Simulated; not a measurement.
## linear La chain: one bond drawn out

How fast does the current decay across a gap in a linear La chain?

Method: DFT revPBE, plane waves, PAW; relaxation of a chain's period, in the first sound run; inputs show where later runs differ.

**1. Set-up**

The cell holds 1 atom: 1 La. Cell: a = 7.500 Å, b = 7.500 Å, c = 3.850 Å, α = 90.0°, β = 90.0°, γ = 90.0°. Vacuum lies along a and b. The structure's axis is c.

**2. Relaxing the period**

Band widths follow the bond lengths, so the chain is relaxed first. The atoms and the third cell vector are free; the box across stays fixed as vacuum. Moments are seeded so that a magnetic state can form if it lies lower. A Fermi-Dirac smearing is set since the result may be a metal. The pressure printed is a third of the stress's trace over the whole box, vacuum included; only the stress along the axis is relaxed.

Contents of input.yaml:

```yaml
crystal:
  lattice:
    - [7.5, 0.0, 0.0]
    - [0.0, 7.5, 0.0]
    - [0.0, 0.0, 3.8502]
  atoms:
    - { symbol: La, position: [0.5, 0.5, 0.0], spin: 1.0 }
magnetization:
  spin_polarized: true
kpoints:
  mp_grid: { grid: [1, 1, 21] }
scf:
  occupations: { method: fermi_dirac, width: 0.05 }
hamiltonian:
  xc: revpbe
relax:
  cell: { fix: [a, b, alpha, beta, gamma] }
  max_steps: 60
```

Command:

```bash
$ dft run input.yaml --threads 4 --pin off --max-ram 8192MiB --backend cpu --events-out ev --progress --plain --runs-dir out
```

Numbers of over 12 decimals in the logs are rounded to 6 here.

The program printed:

```text
Engine: dft, aarch64-unknown-linux-gnu
Pseudopotentials: kind: paw
Pseudopotential: La, paw, valence charge 11, recommended cutoff 420 eV (normal), La.paw
Functional definition: revPBE
  parameter kappa = 1.245
  parameter beta = 0.066725
  exchange = pbe_x(kappa = kappa, mu = beta*pi^2/3)
  correlation = pbe_c(beta = beta)
Crystal: 1 atoms, lattice volume = 216.574 Å³
Basis set: ecut = 420 eV, 4229 PW (Γ), exchange–correlation on 108×108×54 points (8 copies of the dense FFT grid, shifted against one another)
Bands: 10, of which v1, the nominal top of the filled ones, is band 6 counted from 1 (5 counted from 0)
Symmetry: 16 space group operations
Space group: P4/mmm (ITA 123), of the structure as read, at distance tolerance 6.0e-5 Å
Magnetic group: BNS 123.339 (UNI 999), of the structure as read, at distance tolerance 6.0e-5 Å
k-points: 11 of 21
Non-local potential: La, projectors of the file, l = 0: 3, l = 1: 2, l = 2: 2, l = 3: 3
PAW form: soft (Blöchl's): semilocal exchange-correlation on the pseudo side does not see the compensation charge
PAW frozen core: La, regenerated for the run's functional, and the local potential with it (the file was generated under x = pbe(κ = 0.804, μ = 0.219515), c = pbe(β = 0.066725))
PAW one-centre angular grid: La, 590 points (default); XC on 64 Gauss nodes
Initial density: superposition of atomic densities (neutral atoms: chi_scale 0, normalization atom)
Starting moments: Σ|m| = 1 μB on 1 of 1 site
Initial wavefunctions: pseudopotential atomic-orbital guess
Functional: x = revpbe(κ = 1.245, μ = 0.219515), c = pbe(β = 0.066725)
SCF iter   1: F=—  HF=-6254.732627 eV  |F-HF|=—  |Δ(HF+E_count)|=         —  Δρ=2.08e-2 (↑2.08e-2 ↓5.21e-3)  dr2=2.97e0  dr2_m=1.82e-1  M=1.699 μB ∫|m|=1.699 μB  β_m=0.30  ethr=3.10e-3  ⟨swp⟩=4.4  Hψ=2558  notcnv=0
Mixer restart at iter 1: flushing history
automatic band count: the SCF goes on with 14 bands, as 10 were too few: the levels above may hold too much charge
preconditioner: auto → LDOS  [metal: Δε(μ)=0.036 eV  Ē_g=0.993 eV  σ=0.050 eV  W_gap=0.18  n_scr=10 (ndim 8)  ℏωp=4.4 eV  f_vac=0.356  D(μ)=9.99/eV (n_scr^D=86)]
spin=Collinear: LDOS preconditioning applied to the charge; magnetization (m = ρ↑ − ρ↓) channel mixes plain (no charge-response kernel on spin).
SCF iter   2: F=—  HF=-6254.584770 eV  |F-HF|=—  |Δ(HF+E_count)|=   1.48e-1  Δρ=1.16e-2 (↑1.16e-2 ↓4.28e-3)  dr2=1.47e0  dr2_m=3.99e-2  M=1.732 μB ∫|m|=1.732 μB  β_m=0.53  ethr=3.10e-3  ⟨swp⟩=1.7  Hψ=547  notcnv=0  defer=2
SCF iter   3: F=—  HF=-6254.500545 eV  |F-HF|=—  |Δ(HF+E_count)|=   8.42e-2  Δρ=3.68e-3 (↑2.65e-3 ↓3.68e-3)  dr2=1.52e-1  dr2_m=6.52e-3  M=1.878 μB ∫|m|=1.878 μB  β_m=0.64  ethr=3.10e-3  ⟨swp⟩=2.6  Hψ=733  notcnv=0  defer=1
SCF iter   4: F=—  HF=-6254.525768 eV  |F-HF|=—  |Δ(HF+E_count)|=         —  Δρ=3.31e-3 (↑3.31e-3 ↓2.01e-3)  dr2=7.58e-3  dr2_m=1.30e-2  M=1.911 μB ∫|m|=1.911 μB  β_m=0.64  ethr=1.39e-3  ⟨swp⟩=2.1  Hψ=539  notcnv=0
Mixer restart at iter 4: flushing history
SCF iter   5: F=—  HF=-6254.534572 eV  |F-HF|=—  |Δ(HF+E_count)|=   8.80e-3  Δρ=9.19e-4 (↑9.19e-4 ↓8.23e-4)  dr2=1.90e-3  dr2_m=1.27e-3  M=1.931 μB ∫|m|=1.931 μB  β_m=0.78  ethr=6.89e-5  ⟨swp⟩=2.8  Hψ=599  notcnv=0
SCF iter   6: F=—  HF=-6254.537753 eV  |F-HF|=—  |Δ(HF+E_count)|=   3.18e-3  Δρ=5.31e-4 (↑5.31e-4 ↓2.03e-4)  dr2=5.03e-4  dr2_m=2.15e-4  M=1.942 μB ∫|m|=1.942 μB  β_m=0.89  ethr=1.72e-5  ⟨swp⟩=2.6  Hψ=543  notcnv=0
SCF iter   7: F=—  HF=-6254.538474 eV  |F-HF|=—  |Δ(HF+E_count)|=   7.21e-4  Δρ=2.19e-4 (↑2.19e-4 ↓5.10e-5)  dr2=1.62e-4  dr2_m=2.63e-5  M=1.951 μB ∫|m|=1.951 μB  β_m=0.95  ethr=4.57e-6  ⟨swp⟩=2.4  Hψ=628  notcnv=0
SCF iter   8: F=—  HF=-6254.538590 eV  |F-HF|=—  |Δ(HF+E_count)|=   1.16e-4  Δρ=5.58e-5 (↑5.58e-5 ↓1.67e-5)  dr2=1.53e-5  dr2_m=1.18e-6  M=1.952 μB ∫|m|=1.952 μB  β_m=0.97  ethr=1.47e-6  ⟨swp⟩=1.9  Hψ=368  notcnv=0
SCF iter   9: F=—  HF=-6254.538609 eV  |F-HF|=—  |Δ(HF+E_count)|=   1.93e-5  Δρ=3.34e-5 (↑3.34e-5 ↓1.36e-5)  dr2=2.29e-6  dr2_m=7.80e-7  M=1.954 μB ∫|m|=1.954 μB  β_m=0.99  ethr=1.39e-7  ⟨swp⟩=2.0  Hψ=441  notcnv=0
SCF iter  10: F=—  HF=-6254.538618 eV  |F-HF|=—  |Δ(HF+E_count)|=   8.45e-6  Δρ=1.77e-5 (↑1.77e-5 ↓8.58e-6)  dr2=5.35e-7  dr2_m=2.47e-7  M=1.954 μB ∫|m|=1.954 μB  β_m=0.99  ethr=2.08e-8  ⟨swp⟩=2.4  Hψ=513  notcnv=0
SCF iter  11: F=—  HF=-6254.538621 eV  |F-HF|=—  |Δ(HF+E_count)|=   3.17e-6  Δρ=5.25e-6 (↑3.44e-6 ↓5.25e-6)  dr2=1.11e-7  dr2_m=3.23e-8  M=1.955 μB ∫|m|=1.955 μB  β_m=1.00  ethr=4.86e-9  ⟨swp⟩=2.6  Hψ=514  notcnv=0
SCF iter  12: F=—  HF=-6254.538622 eV  |F-HF|=—  |Δ(HF+E_count)|=   9.80e-7  Δρ=1.28e-6 (↑1.05e-6 ↓1.28e-6)  dr2=6.01e-9  dr2_m=2.19e-9  M=1.955 μB ∫|m|=1.955 μB  β_m=1.00  ethr=1.01e-9  ⟨swp⟩=2.9  Hψ=545  notcnv=0
SCF iter  13: F=-6254.538622 eV  HF=-6254.538622 eV  |F-HF|=1.86e-9  |Δ(HF+E_count)|=   5.28e-8  Δρ=3.54e-7 (↑2.85e-7 ↓3.54e-7)  dr2=6.31e-10  dr2_m=1.43e-10  M=1.955 μB ∫|m|=1.955 μB  ethr=5.47e-11  ⟨swp⟩=2.0  Hψ=977  notcnv=0
SCF 1 converged in 13 iterations: F = -6254.538622 eV  dr2 = 6.31e-10
  greatest PAW one-centre occupation: 0.973 electrons in one spin orbital (limit 2), on the La atom at site 0 (counted from 0), in its partial waves of l = 0
relax step   1: F+E_penalty+E_count = -6254.53862205 eV  Δ(F+E_penalty+E_count) = +0.000e0 eV  max|allowed force component| = 0.000e0 eV/Å  Δτ_max = 0.0000 Å  P = -1.065 GPa  Ω = 216.574 Å³  fix = [a, b, alpha, beta, gamma]  reactions: a -0.557, b -0.557 GPa  (13 SCF iters, dr2 threshold 1.00e-7 eV, accepted)
Crystal: 1 atoms, lattice volume = 209.730 Å³
Basis set: ecut = 420 eV, 4109 PW (Γ), exchange–correlation on 108×108×54 points (8 copies of the dense FFT grid, shifted against one another)
Bands: 14, of which v1, the nominal top of the filled ones, is band 6 counted from 1 (5 counted from 0)
Initial density: handed on by an earlier stage of this run
Starting moments: Σ|m| = 1 μB on 1 of 1 site; this step starts from the density that it was given
Initial wavefunctions: those handed on with the density
iter 1 solved again at ethr=6.25e-5 eV; its pass at ethr=3.10e-3 eV (dr2=6.87e-3 eV) is discarded
SCF iter   1: F=—  HF=-6254.621470 eV  |F-HF|=—  |Δ(HF+E_count)|=         —  Δρ=8.77e-4 (↑8.77e-4 ↓3.59e-4)  dr2=7.22e-3  dr2_m=2.84e-4  M=1.966 μB ∫|m|=1.966 μB  β_m=0.30  ethr=6.25e-5  ⟨swp⟩=1.6  Hψ=2435  notcnv=0
preconditioner: auto → LDOS  [metal: Δε(μ)=0.037 eV  Ē_g=1.292 eV  σ=0.050 eV  W_gap=0.18  n_scr=8 (ndim 8)  ℏωp=4.4 eV  f_vac=0.301  D(μ)=3.53/eV (n_scr^D=14)]
[...]
relax step   3: F+E_penalty+E_count = -6254.73012981 eV  Δ(F+E_penalty+E_count) = -1.074e-1 eV  max|allowed force component| = 0.000e0 eV/Å  Δτ_max = 0.0000 Å  P = -0.858 GPa  Ω = 199.172 Å³  energy of the carried Pulay correction = +7.117e-5 eV  fix = [a, b, alpha, beta, gamma]  reactions: a -0.597, b -0.597 GPa  (10 SCF iters, dr2 threshold 1.00e-7 eV, accepted)
[...]
relax step   4: F+E_penalty+E_count = -6254.85248772 eV  Δ(F+E_penalty+E_count) = -1.224e-1 eV  max|allowed force component| = 0.000e0 eV/Å  Δτ_max = 0.0000 Å  P = -1.059 GPa  Ω = 188.614 Å³  energy of the carried Pulay correction = +1.179e-4 eV  fix = [a, b, alpha, beta, gamma]  reactions: a -0.529, b -0.529 GPa  (63 SCF iters, dr2 threshold 1.00e-7 eV, accepted)
[...]
relax step   5: F+E_penalty+E_count = -6254.97086177 eV  Δ(F+E_penalty+E_count) = -1.184e-1 eV  max|allowed force component| = 0.000e0 eV/Å  Δτ_max = 0.0000 Å  P = -0.851 GPa  Ω = 178.056 Å³  energy of the carried Pulay correction = +1.676e-4 eV  fix = [a, b, alpha, beta, gamma]  reactions: a -0.576, b -0.576 GPa  (10 SCF iters, dr2 threshold 1.00e-7 eV, accepted)
[...]
relax step   6: F+E_penalty+E_count = -6255.01659572 eV  Δ(F+E_penalty+E_count) = -4.573e-2 eV  max|allowed force component| = 0.000e0 eV/Å  Δτ_max = 0.0000 Å  P = -0.313 GPa  Ω = 167.228 Å³  energy of the carried Pulay correction = +2.218e-4 eV  fix = [a, b, alpha, beta, gamma]  reactions: a -0.630, b -0.630 GPa  (10 SCF iters, dr2 threshold 1.00e-7 eV, accepted)
[...]
relax step   7: F+E_penalty+E_count = -6255.01774227 eV  Δ(F+E_penalty+E_count) = -1.147e-3 eV  max|allowed force component| = 0.000e0 eV/Å  Δτ_max = 0.0000 Å  P = -0.456 GPa  Ω = 169.243 Å³  energy of the carried Pulay correction = +2.115e-4 eV  fix = [a, b, alpha, beta, gamma]  reactions: a -0.620, b -0.620 GPa  (9 SCF iters, dr2 threshold 1.00e-7 eV, accepted)
[...]
relax step   8: F+E_penalty+E_count = -6255.01798848 eV  Δ(F+E_penalty+E_count) = -2.462e-4 eV  max|allowed force component| = 0.000e0 eV/Å  Δτ_max = 0.0000 Å  P = -0.417 GPa  Ω = 168.665 Å³  energy of the carried Pulay correction = +2.144e-4 eV  fix = [a, b, alpha, beta, gamma]  reactions: a -0.622, b -0.622 GPa  (8 SCF iters, dr2 threshold 4.16e-8 eV, accepted)
Basis set: ecut = 420 eV, 3291 PW (Γ), exchange–correlation on 108×108×48 points (8 copies of the dense FFT grid, shifted against one another)
Initial wavefunctions: pseudopotential atomic-orbital guess (no wavefunctions were taken with the density)
iter 1 solved again at ethr=4.00e-7 eV; its pass at ethr=3.10e-3 eV (dr2=4.40e-5 eV) is discarded
SCF iter   1: F=—  HF=-6255.017607 eV  |F-HF|=—  |Δ(HF+E_count)|=         —  Δρ=2.74e-5 (↑2.74e-5 ↓2.74e-5)  dr2=6.48e-7  dr2_m=7.69e-12  M=0.000 μB ∫|m|=0.000 μB  β_m=0.65  ethr=4.00e-7  ⟨swp⟩=3.3  Hψ=2410  notcnv=0
preconditioner: auto → none  [insulator: Δε(μ)=0.156 eV  Ē_g=1.782 eV  σ=0.050 eV  W_gap=0.56  n_scr=12 (ndim 8)  ℏωp=5.0 eV  f_vac=0.351  D(μ)=2.54/eV (n_scr^D=8)  ε∞_Penn≈8.7]
SCF iter   2: F=—  HF=-6255.017610 eV  |F-HF|=—  |Δ(HF+E_count)|=   2.86e-6  Δρ=9.97e-6 (↑9.96e-6 ↓9.97e-6)  dr2=1.50e-7  dr2_m=4.13e-12  M=0.000 μB ∫|m|=0.000 μB  β_m=0.60  ethr=5.89e-9  ⟨swp⟩=2.5  Hψ=448  notcnv=0
SCF iter   3: F=—  HF=-6255.017611 eV  |F-HF|=—  |Δ(HF+E_count)|=   6.87e-7  Δρ=3.27e-6 (↑3.27e-6 ↓3.24e-6)  dr2=7.28e-8  dr2_m=2.20e-12  M=0.000 μB ∫|m|=0.000 μB  β_m=0.52  ethr=1.37e-9  ⟨swp⟩=2.1  Hψ=440  notcnv=0
SCF iter   4: F=—  HF=-6255.017611 eV  |F-HF|=—  |Δ(HF+E_count)|=   1.92e-8  Δρ=9.64e-7 (↑9.52e-7 ↓9.64e-7)  dr2=3.66e-9  dr2_m=1.56e-12  M=0.000 μB ∫|m|=0.000 μB  β_m=0.57  ethr=6.62e-10  ⟨swp⟩=3.0  Hψ=460  notcnv=0
SCF iter   5: F=—  HF=-6255.017611 eV  |F-HF|=—  |Δ(HF+E_count)|=   1.07e-8  Δρ=1.86e-7 (↑1.81e-7 ↓1.86e-7)  dr2=1.27e-10  dr2_m=7.97e-13  M=0.000 μB ∫|m|=0.000 μB  β_m=0.74  ethr=3.33e-11  ⟨swp⟩=3.0  Hψ=464  notcnv=0
SCF iter   6: F=—  HF=-6255.017611 eV  |F-HF|=—  |Δ(HF+E_count)|=  2.94e-10  Δρ=2.16e-8 (↑1.86e-8 ↓2.16e-8)  dr2=1.28e-12  dr2_m=2.86e-13  M=0.000 μB ∫|m|=0.000 μB  β_m=0.87  ethr=1.16e-12  ⟨swp⟩=2.9  Hψ=450  notcnv=0
SCF iter   7: F=-6255.017611 eV  HF=-6255.017611 eV  |F-HF|=0.00e0  |Δ(HF+E_count)|=  2.73e-12  Δρ=7.90e-9 (↑7.06e-9 ↓7.90e-9)  dr2=3.57e-14  dr2_m=8.22e-14  M=0.000 μB ∫|m|=0.000 μB  ethr=1.00e-12  ⟨swp⟩=3.9  Hψ=994  notcnv=0
the starting moments were not kept: the SCF closed with an absolute magnetisation of 2.0e-6 μB, where they sum to 1 μB in size (1 site). That is at most 0.1 of that sum. Measured as dr2_m measures the in/out step, that magnetisation stands 2.8e-13 eV from none, at or under the dr2_threshold of 1.0e-11 eV: it is no larger than a step whose dr2_m would equal this threshold.
SCF 9 converged in 7 iterations: F = -6255.017611 eV  dr2 = 3.57e-14
relax step   9: F+E_penalty+E_count = -6255.01761061 eV  Δ(F+E_penalty+E_count) = +3.779e-4 eV  max|allowed force component| = 0.000e0 eV/Å  Δτ_max = 0.0000 Å  P = -0.416 GPa  Ω = 168.665 Å³  fix = [a, b, alpha, beta, gamma]  reactions: a -0.622, b -0.622 GPa  stress off target by 3.63e-3 GPa on what of the cell is left free  SCF on the basis re-selected at this cell (its energy is not comparable with the rows above)  (7 SCF iters)
basis re-selected at this cell: Δ(F+E_penalty+E_count) = +3.779e-4 eV, ΔP = +0.001 GPa vs the last step (what re-selecting the basis moved, of the pressure what is left beyond the Pulay correction that the steps carried, after the strain that the cell walked since its last selection, with what the two solves' SCF thresholds leave and, on support functions, any second-order correction that the steps lacked; it is no measure of the basis error at this ecutwfc). The dense FFT grid was sized anew with the basis: this SCF ran on 54×54×24 points, the steps before it on 54×54×27, so part of this shift can come from that change (see relax.cell in the input reference). [rest of the remark cut]
SCF converged after 7 iterations
Magnetization: 0.0000 μB (5.5000 up, 5.5000 down)
Absolute magnetization: 0.0000 μB (∫|ρ↑−ρ↓|, with the PAW one-centre terms)
Spin contamination: 0.0000 ħ² per cell (⟨S²⟩ above its minimum at these occupations)
Per-site moments (μB) at R_I (Å): [(7.704634108409196e-7, 1.236873)]
Free energy (F): -6255.017611 eV
Harris-Foulkes:  -6255.017611 eV  (|F-HF|=0.00e0)
Internal energy: -6254.997529 eV  (E = F + TS)
E sigma→0 (E₀):  -6255.007570 eV
Entropy (-TS):   -0.020082 eV (-20.082 meV/atom)
Fermi energy:    0.230616 eV
--- Per-component energies (eV) ---
  E_band       = -168.276682
  E_kinetic    = 193.481908
  E_local      = -1123.608643  (includes V_loc(G=0)·N_el)
  E_nonlocal   = 94.567717
  E_hartree    = 437.405596
  E_xc         = -137.930532
  E_vxc        = -145.267454  (∫ρ·V_xc dr)
  E_paw        = -5422.716578  (= ΣΔE_a)
  E_vpaw       = -62.261399  (= ΣTr[D̂ρ^β])
  E_aug_tail   = -0.000000  (compensation charges beyond the density's cutoff)
  E_ewald      = -296.157176
  E_core_change = -0.039821  (= ΣΔE_core)
  E_smearing   = -0.020082  (= −TS)
  E_closure    = 0.000000  (closes the sum)
  Σ components = -6255.017611   (vs F -6255.017611, Δ=0.00e0)
--- Forces (eV/Å), atoms counted from 1 ---
  atom   1  La     0.00000000     0.00000000     0.00000000
  max |Σ_I F_I| component: 9.47e-30 eV/Å
--- Stress (GPa, compression-positive) ---
       -0.621505       0.000000       0.000000
        0.000000      -0.621505       0.000000
        0.000000       0.000000      -0.003630
  P = ⅓ Tr σ = -0.4155 GPa (-4.155 kbar)
--- Relaxed structure (8 steps of the walk, 8 accepted, 1 SCFs on fresh bases) ---
  F+E_penalty+E_count = -6255.01761061 eV   max|allowed force component| = 0.000e0 eV/Å   (the final SCF, on the basis selected at the relaxed cell)
  cell:  # Å, volume = 168.6646 Å³
    - [7.5, 0.0, 0.0]
    - [0.0, 7.5, 0.0]
    - [0.0, 0.0, 2.998481]
  atoms:
    - { symbol: La, position: [0.5, 0.5, 0.0] }
```

The job ended after 29 s (4 threads of Arm Neoverse V2, shared host; peak memory 0.52 GiB).

Step by step:

```
step  energy less that of the first step (eV)  largest force component (eV/Å)  pressure (GPa)  volume (Å³)
   1                                   0.0000                          0.0000           -1.06       216.57
   2                                  -0.0841                          0.0000           -1.00       209.73
   3                                  -0.1915                          0.0000           -0.86       199.17
   4                                  -0.3139                          0.0000           -1.06       188.61
   5                                  -0.4322                          0.0000           -0.85       178.06
   6                                  -0.4780                          0.0000           -0.31       167.23
   7                                  -0.4791                          0.0000           -0.46       169.24
   8                                  -0.4794                          0.0000           -0.42       168.66
  9*                                  -0.4790                          0.0000           -0.42       168.66
```

Relaxation steps marked * repeat the geometry before them on a plane-wave basis chosen anew for their cell, so energy and pressure can jump there.

```
cell as run  before  after   change
      c (Å)   3.850  2.998  -22.1 %
```

Final coordinates:

```xyz
1
Lattice="7.5000 0.0000 0.0000 0.0000 7.5000 0.0000 0.0000 0.0000 2.9985" Properties=species:S:1:pos:R:3
La    3.7500    3.7500    0.0000
```

Numbers from this step:

| Quantity | Value |
| --- | --- |
| energy at zero smearing | -6255.0076 eV |
| cell length along the wire | 2.998 Å |

The cell's length comes to 2.998 Å with no moment. That is -22 % against the start, more than a small adjustment.

The cell shrank by 22.1 % in its periodic edges.

[end of part 1 of 5]

[Logs are printed without paths, hosts, clocks, repeated set-up lines and the standing remarks that a program may print on its own settings, such as how far it seeks lower states.]

[Hosts, paths, dates, database ids (printed as entryN), source tags and the programs' standing remarks are cut or masked in the printed files.]
